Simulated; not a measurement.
# What other settings do to the phonons of LaBi (model cell, started as zinc blende), part 2 of 2

Which inputs matter for the phonons of LaBi (model cell, started as zinc blende), and which break the run?

DFT PBEsol, scalar-relativistic, plane waves, PAW.

So far, highest frequency on the path or at a solved wavevector (cm⁻¹): step 3 (response at finite wavevector) 139.

The structure was built from a prototype and need not be the compound's stable phase.

### Step 5. Test: Methfessel-Paxton smearing 0.05 eV

The change under test: Methfessel-Paxton smearing 0.05 eV. Smearing changes how the states near the Fermi level or the gap screen a displacement. Against the base run the input also has a 2×2×2 q mesh and no typed dielectric and Born tensors.

input.yaml

```yaml
crystal:
  lattice:
    - [0.0, 3.6482230817, 3.6482230817]
    - [3.6482230817, 0.0, 3.6482230817]
    - [3.6482230817, 3.6482230817, 0.0]
  atoms:
    - { symbol: La, position: [0.0, 0.0, 0.0] }
    - { symbol: Bi, position: [0.25, 0.25, 0.25] }
kpoints:
  mp_grid: { grid: [8, 8, 8] }
hamiltonian:
  xc: pbesol
scf:
  occupations: { method: methfessel_paxton, width: 0.05 }
output:
  eigenvalues: true
phonons:
  method: dfpt
  qmesh: [2, 2, 2]
  temperatures: { t_max: 1000, t_step: 50 }
  qpath:
    path:
      - [[0.0, 0.0, 0.0], [-0.5, -0.5, 0.0], [-0.375, -0.375, 0.25]]
      - [[-0.375, 0.0, 0.375], [0.0, 0.0, 0.0], [0.0, 0.0, 0.5], [-0.5, -0.25, 0.25], [-0.5, -0.5, 0.0]]
    npoints: 10
```

On the command line:

```sh
$ dft run input.yaml --threads 4 --pin off --max-ram 7168MiB --backend cpu --events-out ev --progress --plain --runs-dir out
```

Numbers of over 12 decimals in the logs are rounded to 6 here.

What it wrote:

```text
[...]
Crystal: 2 atoms, lattice volume = 97.112 Å³
Basis set: ecut = 420 eV, 1917 PW (Γ), exchange–correlation on 72×72×72 points (8 copies of the dense FFT grid, shifted against one another)
Bands: 17, of which v1, the nominal top of the filled ones, is band 13 counted from 1 (12 counted from 0)
Symmetry: 24 space group operations
k-points: 29 of 512 (time reversal used)
[...]
SCF iter   1: F=—  HF=-18404.144429 eV  |F-HF|=—  |Δ(HF+E_count)|=         —  Δρ=2.69e-3  dr2=1.18e-2  ethr=1.77e-3  ⟨swp⟩=4.2  Hψ=2109  notcnv=0
[...]
SCF iter   9: F=-18404.143739 eV  HF=-18404.143739 eV  |F-HF|=0.00e0  |Δ(HF+E_count)|=  6.55e-11  S|Δr|=    0.00e0  Δρ=4.53e-8  dr2=1.46e-12  ethr=1.00e-12  ⟨swp⟩=6.2  Hψ=3097  notcnv=0
SCF 1 converged in 9 iterations: F = -18404.143739 eV  dr2 = 1.46e-12
[...]
iter 1 solved again at ethr=3.32e-7 eV; its pass at ethr=3.10e-3 eV (dr2=8.63e-5 eV) is discarded
SCF iter   1: F=—  HF=-18404.143737 eV  |F-HF|=—  |Δ(HF+E_count)|=         —  Δρ=1.45e-6  dr2=3.88e-9  ethr=3.32e-7  ⟨swp⟩=3.2  Hψ=3785  notcnv=0
eigensolver tolerance schedule: the retry pair's looser diagonalisation over-reported the residual by 22240.29 of it (diagonalisation noise at an unbounded share of the residual, at the tolerance the schedule requests for it); recorded, not acted on — ethr = c·dr2/N_el stays at c = 1.0e-1
[...]
SCF iter   2: F=—  HF=-18404.143739 eV  |F-HF|=—  |Δ(HF+E_count)|=   2.82e-6  S|Δr|=    0.00e0  Δρ=1.48e-6  dr2=6.30e-9  ethr=1.49e-11  ⟨swp⟩=4.0  Hψ=1572  notcnv=0
[...]
SCF iter   8: F=-18404.143739 eV  HF=-18404.143739 eV  |F-HF|=1.09e-11  |Δ(HF+E_count)|=  3.64e-12  S|Δr|=    0.00e0  Δρ=6.68e-8  dr2=8.06e-12  ethr=1.00e-12  ⟨swp⟩=3.0  Hψ=926  notcnv=0
SCF 2 converged in 8 iterations: F = -18404.143739 eV  dr2 = 8.06e-12
k-points: 95 of 512 (irreducible under 4 space group operations, time reversal used)
[...]
SCF iter   3: F=-18404.143739 eV  HF=-18404.143739 eV  |F-HF|=7.28e-12  |Δ(HF+E_count)|=  1.46e-11  Δρ=6.65e-8  dr2=4.71e-12  ethr=1.00e-12  ⟨swp⟩=1.0  Hψ=3610  notcnv=0
SCF 3 converged in 3 iterations: F = -18404.143739 eV  dr2 = 4.71e-12
[...]
Bands: 14, of which v1, the nominal top of the filled ones, is band 13 counted from 1 (12 counted from 0)
k-points: 60 of 512 (irreducible under 6 space group operations, time reversal used)
[...]
Eigensolver: Dense (60 Hₖ)
SCF iter   1: F=—  HF=-18404.141290 eV  |F-HF|=—  |Δ(HF+E_count)|=         —  Δρ=3.61e-5  dr2=2.76e-7  ethr=1.00e-1
[...]
SCF iter   2: F=-18404.141291 eV  HF=-18404.141291 eV  |F-HF|=3.70e-7  |Δ(HF+E_count)|=   1.09e-6  Δρ=1.78e-5  dr2=6.76e-8  ethr=1.06e-9
SCF 1 converged in 2 iterations: F = -18404.141291 eV  dr2 = 6.76e-8
[...]
SCF converged after 9 iterations
Stability not checked: this state was not tested for a lower state beside it, because cold or Methfessel-Paxton smearing, or corrected tetrahedra, fill the levels in a way that the test cannot read (fill_not_monotonic; see scf.lower_state_search)
Free energy (F): -18404.143739 eV
[...]
Internal energy: -18404.143739 eV  (E = F + TS)
E sigma→0 (E₀):  -18404.143739 eV
Fermi energy:    6.575219 eV
Step filling:    the computed levels leave a gap of 1.1533 eV = 23.1 smearing widths at the electron count; against every level under it full and every level over it empty, smearing changes F+E_penalty+E_count by +5.68e-59 meV and its σ→0 estimate by -3.73e-57 meV
[...]
--- Band table (eV; the first three rows and the last of 29) ---
  k-point 0: bands = [... 9 lower, -3.5093, 5.0337, 5.0337, 5.0337, 7.2049, 8.0111, 8.0111, 8.0111]
  k-point 1: bands = [... 9 lower, -3.4520, 4.8557, 5.0869, 5.0869, 7.4749, 7.9961, 7.9961, 8.0049]
  k-point 2: bands = [... 9 lower, -3.3163, 4.6371, 5.2078, 5.2078, 7.7632, 7.9571, 7.9571, 7.9957]
  k-point 28: bands = [... 9 lower, -3.0016, 4.8835, 4.9712, 5.9986, 7.1519, 7.9553, 7.9687, 8.0136]
[...]
ASR residual: 4.478e-5 → 0.000e0 eV/Å²; symmetrization residual: 2.537e-5 eV/Å²
  ASR residual per site (eV/Å²): 3.07e-6 4.48e-5
  Γ frequencies (cm⁻¹): 0.00 0.00 0.00 117.29 117.29 117.29
  Unit cell's response to a homogeneous field: 3 representative field directions (Σ response iterations 15)
  ε∞ (high-frequency dielectric tensor):
        9.162196     0.000000    -0.000000
        0.000000     9.162196    -0.000000
       -0.000000    -0.000000     9.162196
  ε⁰ (static dielectric tensor): not given — the deck does not say what the cell's rigid motions are, and on a molecule in a box or a wire the rigid rotations would enter the sum over the modes at Γ. For a crystal or a slab, whose only rigid motions are the translations, set phonons.rigid_motions: translations.
  Born effective charges Z* (e; rows j = field, columns β = displacement):
    site 0:
         2.91682   -0.00000    0.00000
        -0.00000    2.91682    0.00000
         0.00000    0.00000    2.91682
    site 1:
        -2.91682    0.00000   -0.00000
         0.00000   -2.91682   -0.00000
        -0.00000   -0.00000   -2.91682
  Z* charge neutrality: 1.695e-4 e pre-enforcement
  solved inside a basis spanned on the 8×8×8 k-mesh, on 8×8×8 k-points, its susceptibility summed on 12×12×12: ε∞ is read to err by 2.6e-2, Z* by 1.6e-2 e; Z* is corrected for what the basis lacks
  optical modes at Γ without the LO–TO term, one row a degenerate level:
      ω (cm⁻¹)  modes    IR ((D/Å)²/amu)
        117.29      3             7.0569
  optical modes at Γ + LO–TO along q̂ = [1.0000, 0.0000, 0.0000]:
      ω (cm⁻¹)  modes    IR ((D/Å)²/amu)
        117.29      2             4.7046
        139.27      1             2.3523
  optical modes at Γ + LO–TO along q̂ = [0.0000, 1.0000, 0.0000]:
      ω (cm⁻¹)  modes    IR ((D/Å)²/amu)
        117.29      2             4.7046
        139.27      1             2.3523
  optical modes at Γ + LO–TO along q̂ = [0.0000, 0.0000, 1.0000]:
      ω (cm⁻¹)  modes    IR ((D/Å)²/amu)
        117.29      2             4.7046
        139.27      1             2.3523
--- Phonons (arbitrary-q DFPT): 3 irreducible q on the 2×2×2 mesh ---
[...]
interpolated dispersion: 63 rows × 6 modes
[...]
zero-point energy: 0.028936 eV/cell   skipped modes (ω ≤ 0): 3   left out of the sums: 1.22e-4 of the cell's modes: C_V's classical limit lies that fraction below 3 k_B per atom; for a crystal, a wire or a layer, F and S can be off by more, and a phonons.interpolated_qmesh denser along its periods is the remedy for the sampling
```

The job ended after 58 s (4 threads of Arm Neoverse V2, shared host; peak memory 1.1 GiB; 3.7 min of CPU time).

This step gave:

```
sum-rule residual before enforcement                       : 4.48e-5 eV/Å²
miss of the charge sum rule                                : 1.69e-4 e
estimated error of the dielectric tensor                   : 0.02568
estimated error of the Born charges                        : 0.01584 e
lowest frequency on the path                               : 0 cm⁻¹
mean frequency                                             : 77.8 cm⁻¹
Debye temperature (second moment)                          : 168 K
logarithmic mean frequency                                 : 56.7 cm⁻¹
largest Born charge (third of the trace)                   : 2.917 e
lowest mode on the q mesh (acoustic modes at Γ apart)      : 5.35 cm⁻¹
zero-point energy per atom                                 : 14.47 meV
heat capacity at 300 K                                     : 24.56 J/(mol atoms K)
vibrational entropy at 300 K                               : 57.60 J/(mol atoms K)
edges of the widest gap between branches, on path and mesh : 86, 106.3 cm⁻¹
```

Frequencies (cm⁻¹) solved at each irreducible wavevector; negative means imaginary. Frequencies by wavevector, by row:

```csv
q in reciprocal lattice units,star,mode 1,mode 2,mode 3,mode 4,mode 5,mode 6
0 0 0,1,0,0,0,117.3,117.3,117.3
0 0 -0.5,4,5.3,5.3,72.4,120.2,120.2,123.2
0 -0.5 -0.5,3,20.3,20.3,86,114.3,117.9,117.9
```

Without the LO-TO term. Patterns of degenerate modes are one choice out of their space. The modes at Γ (shares of kinetic energy by element, %):

| mode | frequency (cm⁻¹) | symmetry | La % | Bi % |
| --- | --- | --- | --- | --- |
| 1 | 0.0 | acoustic | 40 | 60 |
| 2 | 0.0 | acoustic | 40 | 60 |
| 3 | 0.0 | acoustic | 40 | 60 |
| 4 | 117.3 | T2 | 60 | 40 |
| 5 | 117.3 | T2 | 60 | 40 |
| 6 | 117.3 | T2 | 60 | 40 |

With Methfessel-Paxton smearing 0.05 eV the modes at Γ move by less than 0.1 cm⁻¹. The gap is many times the width, so the smearing changes the occupations by next to nothing.

### Step 6. Test: symmetry off

The change under test: symmetry off. The result should not change, only the cost. Against the base run the input also has no typed dielectric and Born tensors and no q mesh.

input.yaml, the sections that differ from step 5:

```yaml
crystal:
  lattice:
    - [0.0, 3.6482230817, 3.6482230817]
    - [3.6482230817, 0.0, 3.6482230817]
    - [3.6482230817, 3.6482230817, 0.0]
  atoms:
    - { symbol: La, position: [0.0, 0.0, 0.0] }
    - { symbol: Bi, position: [0.25, 0.25, 0.25] }
  symmetry: { detect: false }
scf:
  occupations: { method: fixed }
phonons:
  method: dfpt
# kpoints, hamiltonian, output: as in step 5
```

What it wrote:

```text
[...]
Crystal: 2 atoms, lattice volume = 97.112 Å³
Basis set: ecut = 420 eV, 1917 PW (Γ), exchange–correlation on 72×72×72 points (8 copies of the dense FFT grid, shifted against one another)
Bands: 17, of which v1, the nominal top of the filled ones, is band 13 counted from 1 (12 counted from 0)
Symmetry: 1 space group operations
k-points: 260 of 512 (time reversal used)
[...]
SCF iter   1: F=—  HF=-18404.145724 eV  |F-HF|=—  |Δ(HF+E_count)|=         —  Δρ=2.72e-3  dr2=1.26e-2  ethr=1.77e-3  ⟨swp⟩=3.1  Hψ=18867  notcnv=0  defer=7
[...]
SCF iter   8: F=-18404.143739 eV  HF=-18404.143739 eV  |F-HF|=3.64e-12  |Δ(HF+E_count)|=  4.77e-10  Δρ=9.88e-8  dr2=1.07e-11  ethr=1.00e-12  ⟨swp⟩=10.4  Hψ=31183  notcnv=0
SCF 1 converged in 8 iterations: F = -18404.143739 eV  dr2 = 1.07e-11
[...]
SCF converged after 8 iterations
Free energy (F): -18404.143739 eV
[...]
Internal energy: -18404.143739 eV  (E = F + TS)
E sigma→0 (E₀):  -18404.143739 eV
Fermi energy:    5.998563 eV
[...]
--- Band table (eV; the first three rows and the last of 260) ---
  k-point 0: bands = [... 9 lower, -3.5093, 5.0337, 5.0337, 5.0337, 7.2049, 8.0111, 8.0111, 8.0112]
  k-point 1: bands = [... 9 lower, -3.4520, 4.8557, 5.0869, 5.0869, 7.4749, 7.9961, 7.9961, 8.0049]
  k-point 2: bands = [... 9 lower, -3.3163, 4.6371, 5.2078, 5.2078, 7.7632, 7.9571, 7.9571, 7.9957]
  k-point 259: bands = [... 9 lower, -3.1311, 4.6515, 5.3495, 5.3495, 7.8355, 7.9401, 7.9451, 7.9451]
[...]
k mesh reduced under 1 symmetry operation, with k and −k counted as one. Each operation leaves every solved perturbation unchanged. A smaller set is not used because the run's symmetry group and k mesh have no further operation
  ASR residual: 1.562e-4 → 0.000e0 eV/Å²; symmetrization residual: 2.817e-5 eV/Å²
  ASR residual per site (eV/Å²): 1.56e-4 1.98e-5
  Γ frequencies (cm⁻¹): 0.00 0.00 0.00 117.29 117.29 117.29
  non-analytic LO–TO correction: not included (Born effective charges unavailable; polar crystals: no LO–TO splitting at Γ)
```

Elapsed: 65 s, on 4 threads; peak memory 1.9 GiB.

This step gave:

| Item | Value |
| --- | --- |
| sum-rule residual before enforcement | 1.56e-4 eV/Å² |

Without the LO-TO term. Patterns of degenerate modes are one choice out of their space. The modes at Γ (shares of kinetic energy by element, %):

```
mode  frequency (cm⁻¹)  symmetry  La %  Bi %
   1               0.0  acoustic    40    60
   2               0.0  acoustic    40    60
   3               0.0  acoustic    40    60
   4             117.3        T2    60    40
   5             117.3        T2    60    40
   6             117.3        T2    60    40
```

With symmetry off the modes at Γ move by less than 0.1 cm⁻¹.

### Step 7. Summary of results

| Quantity | Value |
| --- | --- |
| highest optical mode at the zone centre (no LO-TO term), base | 117 cm⁻¹ |
| lowest optical zone-centre mode, base | 117 cm⁻¹ |
| highest optical mode at the zone centre (no LO-TO term), Methfessel-Paxton smearing 0.05 eV | 117 cm⁻¹ |
| lowest optical zone-centre mode, Methfessel-Paxton smearing 0.05 eV | 117 cm⁻¹ |
| highest optical mode at the zone centre (no LO-TO term), symmetry off | 117 cm⁻¹ |
| lowest optical zone-centre mode, symmetry off | 117 cm⁻¹ |

**Reading.** With a path without a q mesh the run was refused at the start: a path without a q mesh. With Methfessel-Paxton smearing 0.05 eV the modes at Γ move by less than 0.1 cm⁻¹. The gap is many times the width, so the smearing changes the occupations by next to nothing. With symmetry off the modes at Γ move by less than 0.1 cm⁻¹. The program warns that the interpolation holds no quadrupole term, so branches close to Γ can be off in this crystal. Spin-orbit coupling is left out, which can matter for the heavy elements here. The starting cell was built on a prototype and not taken from a measurement, so the phase need not exist. These are harmonic frequencies at zero temperature: anharmonic shifts, linewidths and thermal expansion are left out.

[Logs are printed without paths, hosts, clocks, repeated set-up lines and the standing remarks that a program may print on its own settings, such as how far it seeks lower states.]

[Hosts, paths, dates, database ids (printed as entryN), source tags and the programs' standing remarks are cut or masked in the printed files.]
